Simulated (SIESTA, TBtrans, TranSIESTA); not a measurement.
# Green-function transport: C2 in line between two Rh chains (relaxed at zero bias, lead layers held), part 4 of 5

Aim: the current through C2 in line between two Rh chains (relaxed at zero bias, lead layers held) as the bias grows, with the potential solved under bias. The current runs along the third cell vector; the first and last atoms are layers of the leads.

SIESTA 5.4.2, TranSIESTA 5.4.2 and TBtrans 5.4.2; PBE, numerical atomic orbitals (DZP), PseudoDojo norm-conserving files converted to PSML; Green functions with half-infinite leads (the session's first sound run).

So far, transmission at the Fermi level: step 5 (T(E) at 0 V, case first run) 2.30; step 7 (bias 0.25 V) 2.30. Also open channels of the lead: step 5 5.99.

### Step 9. Transmission and current under bias, bias 0.5 V

This step: PBE, numerical atomic orbitals (DZP), PseudoDojo norm-conserving files converted to PSML; open system by non-equilibrium Green functions (TBtrans 5.4.2).

File TBT.fdf:

```
TS.Voltage 0.5 eV
%block TBT.k
  1 0 0 0.0
  0 1 0 0.0
  0 0 1 0.0
%endblock TBT.k
%block TBT.Contour.line
  from -2.0125 eV to 2.0125 eV
  delta 0.025 eV
  method mid-rule
%endblock TBT.Contour.line
TBT.T.Bulk true
TBT.DOS.Gf true
TBT.T.Eig 3
TBT.Elecs.Eta 0.0001 eV
TBT.DOS.A true
TBT.Current.Orb true
%include DEV.fdf
```

Launch:

```
$ OMP_NUM_THREADS=1 mpirun -n 4 tbtrans TBT.fdf > main.tbt0.5.out
```

Log:

```text
[set-up: chosen lines alone; mixer, timer, moment and ruler lines and repeats of a warning are left out throughout]
                           *  WELCOME TO TBtrans  *
reinit: Reading from file TBT.fdf
reinit: System Label: DEV
tbt: Number of transport k-points = 1
tbt: Electronic temperature (reference)             =  300.0000 K
tbt: Voltage                                        =    0.5000 Volts
tbt:           >> Electrodes <<
tbt: >> Left
tbt:   Chemical shift                               =    0.250000 eV
tbt:   Electronic temperature                       =  300.000000 K
[...]
tbt:   Chemical shift                               =   -0.250000 eV
tbt:   Electronic temperature                       =  300.000000 K
tbt:   Electrode self-energy imaginary Eta          =  0.1000E-03 eV
ts:              >> TBtrans contour <<
 Left principal cell is perfect!
 Right principal cell is perfect!
Region (6): [A]-device
  [ 5 -- 10 ]
  [ 1 -- 4 ]
  [ 5 -- 8 ]
  [ 11 -- 14 ]
  [ 7 -- 10 ]
Region (2): [TRI] device region
tbt: [memory] sum of electrode and sparse: 1.233 MB
tbt: Estimated file size of DEV.TBT.nc: 5.100 MB
[...]
Currents (ensure entire Fermi function window):
Left -> Right, V [V] / I [A]: 0.500000     V / 0.443862E-04 A
Left -> Right, V [V] / P [W]: 0.500000     V / -.111345E-04 W
```

Run time: 3 s. Hardware: 4 MPI ranks of Intel Xeon Platinum 8559C (Emerald Rapids), shared host; peak memory 0.2 GiB.

One spin; bias 0.5 V. Transmission against energy, zero at the mean Fermi level:

```csv
energy (eV),transmission
-2.000,2.19
-1.900,2.19
-1.800,2.19
-1.700,2.19
-1.600,2.19
-1.500,2.19
-1.400,2.19
-1.300,2.20
-1.200,2.21
-1.100,2.22
-1.000,2.24
-0.900,2.25
-0.800,2.26
-0.700,2.28
-0.600,2.29
-0.500,2.30
-0.400,2.31
-0.300,2.31
-0.200,2.31
-0.100,2.30
0.000,2.29
0.100,2.28
0.200,2.27
0.300,2.27
0.400,2.27
0.500,2.28
0.600,2.32
0.675,2.70
0.700,2.56
0.800,2.21
0.900,0.266
1.000,0.233
1.100,0.246
1.200,0.173
1.300,0.112
1.400,0.0860
1.500,0.0711
1.600,0.0614
1.700,0.0547
1.800,0.0499
1.900,0.0463
2.000,0.0435
```

The current is 88.8 μA for both spins, so I/V is 2.29 G0. TBtrans prints one spin, half of that.

### Step 10. The open system under bias, bias 0.75 V

This step: PBE, numerical atomic orbitals (DZP), PseudoDojo norm-conserving files converted to PSML; open system by non-equilibrium Green functions (TranSIESTA 5.4.2).

The bias moves on to 0.75 V from the last converged density.

File DEV.fdf:

```
SystemLabel DEV
NumberOfAtoms 14
NumberOfSpecies 2
%block ChemicalSpeciesLabel
  1 45 Rh
  2 6 C
%endblock ChemicalSpeciesLabel
LatticeConstant 1.0 Ang
%block LatticeVectors
  9.000000 0.000000 0.000000
  0.000000 9.000000 0.000000
  0.000000 0.000000 30.071400
%endblock LatticeVectors
AtomicCoordinatesFormat Ang
%block AtomicCoordinatesAndAtomicSpecies
  4.500000 4.500000 1.150000 1
  4.500000 4.500000 3.450000 1
  4.500000 4.500000 5.750000 1
  4.500000 4.500000 8.050000 1
  4.500000 4.500000 10.298060 1
  4.500000 4.500000 12.543693 1
  4.500000 4.500000 14.380955 2
  4.500000 4.500000 15.690444 2
  4.500000 4.500000 17.527709 1
  4.500000 4.500000 19.773348 1
  4.500000 4.500000 22.021400 1
  4.500000 4.500000 24.321400 1
  4.500000 4.500000 26.621400 1
  4.500000 4.500000 28.921400 1
%endblock AtomicCoordinatesAndAtomicSpecies
XC.Functional GGA
XC.Authors PBE
PAO.BasisSize DZP
PAO.EnergyShift 0.01 Ry
PAO.SplitNorm 0.15
Mesh.Cutoff 300 Ry
ElectronicTemperature 300 K
Spin non-polarized
MaxSCFIterations 120
SCF.MustConverge true
SCF.DM.Tolerance 0.002
SCF.H.Tolerance 0.03 eV
TS.SCF.DM.Tolerance 0.0001
TS.SCF.H.Tolerance 3.675e-04 Ry
SCF.Mixer.Method Pulay
SCF.Mixer.Weight 0.1
SCF.Mixer.History 4
WriteMullikenPop 1
%block kgrid.MonkhorstPack
  1 0 0 0.0
  0 1 0 0.0
  0 0 5 0.0
%endblock kgrid.MonkhorstPack
%block TS.Elecs
  Left
  Right
%endblock TS.Elecs
%block TS.Elec.Left
  HS ELEC.TSHS
  chemical-potential Left
  semi-inf-direction -A3
  electrode-position 1
  bulk true
  Eta 0.0001 eV
  Out-of-core true
  tbt.Out-of-core false
%endblock TS.Elec.Left
%block TS.Elec.Right
  HS ELEC.TSHS
  chemical-potential Right
  semi-inf-direction +A3
  electrode-position end -1
  bulk true
  Eta 0.0001 eV
  Out-of-core true
  tbt.Out-of-core false
%endblock TS.Elec.Right
%block TS.ChemPots
  Left
  Right
%endblock TS.ChemPots
%block TS.ChemPot.Left
  mu V/2
  contour.eq
    begin
      C-Left
      T-Left
    end
%endblock TS.ChemPot.Left
%block TS.Contour.C-Left
  part circle
  from -100.0 eV + V/2 to -10 kT + V/2
  points 40
  method g-legendre
%endblock TS.Contour.C-Left
%block TS.Contour.T-Left
  part tail
  from prev to inf
  points 10
  method g-fermi
%endblock TS.Contour.T-Left
%block TS.ChemPot.Right
  mu -V/2
  contour.eq
    begin
      C-Right
      T-Right
    end
%endblock TS.ChemPot.Right
%block TS.Contour.C-Right
  part circle
  from -100.0 eV - V/2 to -10 kT - V/2
  points 40
  method g-legendre
%endblock TS.Contour.C-Right
%block TS.Contour.T-Right
  part tail
  from prev to inf
  points 10
  method g-fermi
%endblock TS.Contour.T-Right
TS.Elecs.Neglect.Principal true
TS.Contours.Eq.Pole 2.5 eV
%block TS.Contours.nEq
  neq
%endblock TS.Contours.nEq
%block TS.Contour.nEq.neq
  part line
  from -|V|/2 - 5 kT to |V|/2 + 5 kT
  delta 0.02 eV
  method mid-rule
%endblock TS.Contour.nEq.neq
SaveElectrostaticPotential true
DM.UseSaveDM true
SolutionMethod transiesta
TS.Voltage 0.75 eV
TS.SCF.dQ.Converge false
TS.Contours.nEq.Eta 0.005 eV
```

Launch:

```
$ OMP_NUM_THREADS=1 mpirun -n 4 siesta DEV.fdf > main.scf0.75.out
```

Log:

```text
[...]
initatomlists: Number of atoms, orbitals, and projectors:     14   254   232
siesta: k-grid: Number of k-points = 3
ts: Voltage                                         =    0.7500 Volts
Attempting to read DM, EDM from TSDE file... Succeeded...
InitMesh: MESH = 96 x 96 x 320 = 2949120
[...]
iscf     Eharris(eV)        E_KS(eV)     FreeEng(eV)     dDmax    Ef(eV) dHmax(eV)
[...]
ts-scf:   33   -48603.506820   -48603.502868   -48603.502868  0.000363 -4.596487  0.004259
ts-q:    75.442    67.190     0.702    67.190     0.665  0.561E-02
[...]
ts-q:    75.442    67.190     0.702    67.190     0.665  0.596E-02
ts-scf:   36   -48603.503753   -48603.502706   -48603.502706  0.000058 -4.596487  0.003366
[...]
SCF Convergence by DM+H criterion
max |DM_out - DM_in|         :     0.0000581630
max |H_out - H_in|      (eV) :     0.0033655648
     Q(TS) - Q(dev)          :     0.0059637159
SCF cycle converged after 36 iterations
Total charge                  [Q]  :    212.00596
Excess charge                [dQ]  :  5.96372E-03
siesta:         Total =  -38560.514312
siesta:         Fermi =      -4.596487
dhscf: Vacuum level (max, mean) =    0.553184    0.160925 eV
Job completed
```

Elapsed: 49 s, on 4 MPI ranks; peak memory 1.1 GiB.

The potential energy less that at 0 V, bias 0.75 V oscillates, so the rows of the table below give means over windows of 1 Å about each position, cut where the curve ends. Its maxima inside the range that stand out by 2 % of the span (Å: eV): 7.9: 0.380, 10.2: 0.412, 12.5: 0.475, 19.1: -0.211, 20.4: -0.272, 24.8: -0.354. Its minima: 5.2: 0.352, 9.7: 0.272, 11.0: 0.231, 17.6: -0.484, 19.8: -0.431, 22.1: -0.384.

Electrostatic, mean over the points within 1.5 Å of the atoms' projections. Table of potential energy less that at 0 V, bias 0.75 V by z; means over each step:

z (Å), potential energy less that at 0 V, bias 0.75 V (eV) and a bar from the least value:
```
        0      0.374 ##############################
        1      0.369 ##############################
        2      0.364 ##############################
        3      0.359 #############################
        4      0.354 #############################
        5      0.352 #############################
        6      0.354 #############################
        7      0.366 ##############################
        8      0.376 ##############################
        9      0.322 ############################
       10      0.338 ############################
       11      0.258 #########################
       12      0.332 ############################
       13      0.309 ###########################
       14      0.111 ####################
       15     -0.007 ###############
       16     -0.110 ###########
       17     -0.283 ####
       18     -0.363 #
       19     -0.242 ######
       20     -0.347 #
       21     -0.339 ##
       22     -0.382 
       23     -0.369 #
       24     -0.357 #
       25     -0.354 #
       26     -0.356 #
       27     -0.361 #
       28     -0.366 #
       29     -0.371
```

The open region is not held to a fixed charge; it ends 0.0060 electron over neutrality, which is small. The potential overshoots the leads' levels inside the junction.

### Step 11. Transmission and current under bias, bias 0.75 V

This step: PBE, numerical atomic orbitals (DZP), PseudoDojo norm-conserving files converted to PSML; open system by non-equilibrium Green functions (TBtrans 5.4.2).

Changes to TBT.fdf since step 9:

```diff
@@ -1,2 +1,2 @@
-TS.Voltage 0.5 eV
+TS.Voltage 0.75 eV
 %block TBT.k
```

Launch:

```
$ OMP_NUM_THREADS=1 mpirun -n 4 tbtrans TBT.fdf > main.tbt0.75.out
```

Log:

```text
[set-up: chosen lines alone; mixer, timer, moment and ruler lines and repeats of a warning are left out throughout]
                           *  WELCOME TO TBtrans  *
reinit: Reading from file TBT.fdf
reinit: System Label: DEV
tbt: Number of transport k-points = 1
tbt: Electronic temperature (reference)             =  300.0000 K
tbt: Voltage                                        =    0.7500 Volts
tbt:           >> Electrodes <<
tbt: >> Left
tbt:   Chemical shift                               =    0.375000 eV
tbt:   Electronic temperature                       =  300.000000 K
[...]
tbt:   Chemical shift                               =   -0.375000 eV
tbt:   Electronic temperature                       =  300.000000 K
tbt:   Electrode self-energy imaginary Eta          =  0.1000E-03 eV
ts:              >> TBtrans contour <<
 Left principal cell is perfect!
 Right principal cell is perfect!
Region (6): [A]-device
  [ 5 -- 10 ]
  [ 1 -- 4 ]
  [ 5 -- 8 ]
  [ 11 -- 14 ]
  [ 7 -- 10 ]
Region (2): [TRI] device region
tbt: [memory] sum of electrode and sparse: 1.233 MB
tbt: Estimated file size of DEV.TBT.nc: 5.100 MB
[...]
Currents (ensure entire Fermi function window):
Left -> Right, V [V] / I [A]: 0.750000     V / 0.662625E-04 A
Left -> Right, V [V] / P [W]: 0.750000     V / -.248608E-04 W
```

Wall time 2.9 s (4 MPI ranks); peak memory 0.2 GiB.

One spin; bias 0.75 V. Table of transmission by energy, zero at the mean Fermi level:

```csv
energy (eV),transmission
-2.000,2.19
-1.900,2.19
-1.800,2.19
-1.700,2.19
-1.600,2.19
-1.500,2.19
-1.400,2.19
-1.300,2.19
-1.200,2.20
-1.100,2.22
-1.000,2.23
-0.900,2.25
-0.800,2.26
-0.700,2.27
-0.600,2.27
-0.500,2.28
-0.400,2.28
-0.300,2.28
-0.200,2.28
-0.100,2.28
0.000,2.28
0.100,2.28
0.200,2.28
0.300,2.28
0.400,2.29
0.500,2.29
0.550,2.76
0.600,2.59
0.700,2.13
0.800,0.274
0.900,0.224
1.000,0.197
1.100,0.184
1.200,0.191
1.300,0.152
1.400,0.0974
1.500,0.0767
1.600,0.0648
1.700,0.0570
1.800,0.0515
1.900,0.0475
2.000,0.0445
```

The current is 133 μA for both spins, so I/V is 2.28 G0. TBtrans prints one spin, half of that. It rests on the potential of the step before, which overshoots the leads' levels, so it shares that doubt.

### Step 12. Transmission and current under bias, bias 1 V

The self-consistent run for this step, of the same form as before, is left out; it ended after 27 cycles with 0.0037 electron out of balance. Its potential overshoots the leads' levels.

Changes to TBT.fdf since step 11:

```diff
@@ -1,2 +1,2 @@
-TS.Voltage 0.75 eV
+TS.Voltage 1.0 eV
 %block TBT.k
```

Launch:

```
$ OMP_NUM_THREADS=1 mpirun -n 4 tbtrans TBT.fdf > main.tbt1.out
```

Log:

```text
[set-up: chosen lines alone; mixer, timer, moment and ruler lines and repeats of a warning are left out throughout]
                           *  WELCOME TO TBtrans  *
reinit: Reading from file TBT.fdf
reinit: System Label: DEV
tbt: Number of transport k-points = 1
tbt: Electronic temperature (reference)             =  300.0000 K
tbt: Voltage                                        =    1.0000 Volts
tbt:           >> Electrodes <<
tbt: >> Left
tbt:   Chemical shift                               =    0.500000 eV
tbt:   Electronic temperature                       =  300.000000 K
[...]
tbt:   Chemical shift                               =   -0.500000 eV
tbt:   Electronic temperature                       =  300.000000 K
tbt:   Electrode self-energy imaginary Eta          =  0.1000E-03 eV
ts:              >> TBtrans contour <<
 Left principal cell is perfect!
 Right principal cell is perfect!
Region (6): [A]-device
  [ 5 -- 10 ]
  [ 1 -- 4 ]
  [ 5 -- 8 ]
  [ 11 -- 14 ]
  [ 7 -- 10 ]
Region (2): [TRI] device region
tbt: [memory] sum of electrode and sparse: 1.233 MB
tbt: Estimated file size of DEV.TBT.nc: 5.100 MB
[...]
Currents (ensure entire Fermi function window):
Left -> Right, V [V] / I [A]:  1.00000     V / 0.878302E-04 A
Left -> Right, V [V] / P [W]:  1.00000     V / -.434746E-04 W
```

Run time: 3.1 s. Hardware: 4 MPI ranks; peak memory 0.2 GiB.

One spin; bias 1 V. Table of transmission by energy, zero at the mean Fermi level:

energy (eV), transmission and a bar:
```
   -2.000       2.20 ########################
   -1.900       2.20 ########################
   -1.800       2.20 ########################
   -1.700       2.19 ########################
   -1.600       2.19 ########################
   -1.500       2.18 ########################
   -1.400       2.18 ########################
   -1.300       2.19 ########################
   -1.200       2.20 ########################
   -1.100       2.21 ########################
   -1.000       2.22 ########################
   -0.900       2.24 ########################
   -0.800       2.25 ########################
   -0.700       2.25 ########################
   -0.600       2.26 ########################
   -0.500       2.24 ########################
   -0.400       2.24 ########################
   -0.300       2.25 ########################
   -0.200       2.24 ########################
   -0.100       2.24 ########################
    0.000       2.24 ########################
    0.100       2.24 ########################
    0.200       2.25 ########################
    0.300       2.24 ########################
    0.400       2.02 ######################
    0.475       2.77 ##############################
    0.500       2.69 #############################
    0.600       1.85 ####################
    0.700       0.32 ###
    0.800       0.25 ##
    0.900       0.21 ##
    1.000       0.18 ##
    1.100       0.17 #
    1.200       0.16 #
    1.300       0.16 #
    1.400       0.16 #
    1.500       0.09 
    1.600       0.07 
    1.700       0.06 
    1.800       0.05 
    1.900       0.05 
    2.000       0.05
```

The current is 176 μA for both spins, so I/V is 2.27 G0. TBtrans prints one spin, half of that. It rests on the potential of the step before, which overshoots the leads' levels, so it shares that doubt.

### Step 13. Transmission and current under bias, bias 1.25 V

The self-consistent run for this step, of the same form as before, is left out; it ended after 32 cycles with 0.0054 electron out of balance. Its potential overshoots the leads' levels.

Changes to TBT.fdf since step 12:

```diff
@@ -1,2 +1,2 @@
-TS.Voltage 1.0 eV
+TS.Voltage 1.25 eV
 %block TBT.k
```

Launch:

```
$ OMP_NUM_THREADS=1 mpirun -n 4 tbtrans TBT.fdf > main.tbt1.25.out
```

Log:

```text
[set-up: chosen lines alone; mixer, timer, moment and ruler lines and repeats of a warning are left out throughout]
                           *  WELCOME TO TBtrans  *
reinit: Reading from file TBT.fdf
reinit: System Label: DEV
tbt: Number of transport k-points = 1
tbt: Electronic temperature (reference)             =  300.0000 K
tbt: Voltage                                        =    1.2500 Volts
tbt:           >> Electrodes <<
tbt: >> Left
tbt:   Chemical shift                               =    0.625000 eV
tbt:   Electronic temperature                       =  300.000000 K
[...]
tbt:   Chemical shift                               =   -0.625000 eV
tbt:   Electronic temperature                       =  300.000000 K
tbt:   Electrode self-energy imaginary Eta          =  0.1000E-03 eV
ts:              >> TBtrans contour <<
 Left principal cell is perfect!
 Right principal cell is perfect!
Region (6): [A]-device
  [ 5 -- 10 ]
  [ 1 -- 4 ]
  [ 5 -- 8 ]
  [ 11 -- 14 ]
  [ 7 -- 10 ]
Region (2): [TRI] device region
tbt: [memory] sum of electrode and sparse: 1.233 MB
tbt: Estimated file size of DEV.TBT.nc: 5.100 MB
[...]
Currents (ensure entire Fermi function window):
Left -> Right, V [V] / I [A]:  1.25000     V / 0.962277E-04 A
Left -> Right, V [V] / P [W]:  1.25000     V / -.654985E-04 W
```

Elapsed: 2.8 s, on 4 MPI ranks; peak memory 0.21 GiB.

One spin; bias 1.25 V. The transmission by energy, zero at the mean Fermi level:

energy (eV), transmission and a bar:
```
   -2.000       2.20 ##########################
   -1.900       2.21 ##########################
   -1.800       2.21 ##########################
   -1.700       2.20 ##########################
   -1.600       2.19 ##########################
   -1.500       2.18 ##########################
   -1.400       2.18 ##########################
   -1.300       2.18 ##########################
   -1.200       2.19 ##########################
   -1.100       2.20 ##########################
   -1.000       2.21 ##########################
   -0.900       2.22 ##########################
   -0.800       2.23 ##########################
   -0.700       2.23 ##########################
   -0.600       2.23 ##########################
   -0.500       2.22 ##########################
   -0.400       2.19 ##########################
   -0.300       2.19 ##########################
   -0.200       2.18 ##########################
   -0.100       2.17 ##########################
    0.000       2.16 ##########################
    0.100       2.14 #########################
    0.200       2.10 #########################
    0.300       1.90 ######################
    0.400       2.48 #############################
    0.425       2.53 ##############################
    0.500       0.65 #######
    0.600       0.43 #####
    0.700       0.32 ###
    0.800       0.26 ###
    0.900       0.22 ##
    1.000       0.19 ##
    1.100       0.17 #
    1.200       0.16 #
    1.300       0.15 #
    1.400       0.15 #
    1.500       0.16 #
    1.600       0.09 
    1.700       0.07 
    1.800       0.06 
    1.900       0.06 
    2.000       0.05
```

The current is 192 μA for both spins, so I/V is 1.99 G0. TBtrans prints one spin, half of that. It rests on the potential of the step before, which overshoots the leads' levels, so it shares that doubt. By hand: Landauer's sum over the window from -0.625 to 0.625 eV: T at five even points is 2.23, 2.19, 2.16, 1.92, 0.395, Simpson's rule gives a mean of 1.95, and I ≈ 77.48 µS × 1.95 × 1.25 V = 189 μA, with sharp Fermi edges.

[end of part 4 of 5]

[Logs are printed without paths, hosts, clocks, repeated set-up lines and the standing remarks that a program may print on its own settings, such as how far it seeks lower states.]

[Hosts, paths, dates, database ids (printed as entryN), source tags and the programs' standing remarks are cut or masked in the printed files.]

[The hand estimate by Mott's formula is printed only where it lies within 25 % of the full integral.]
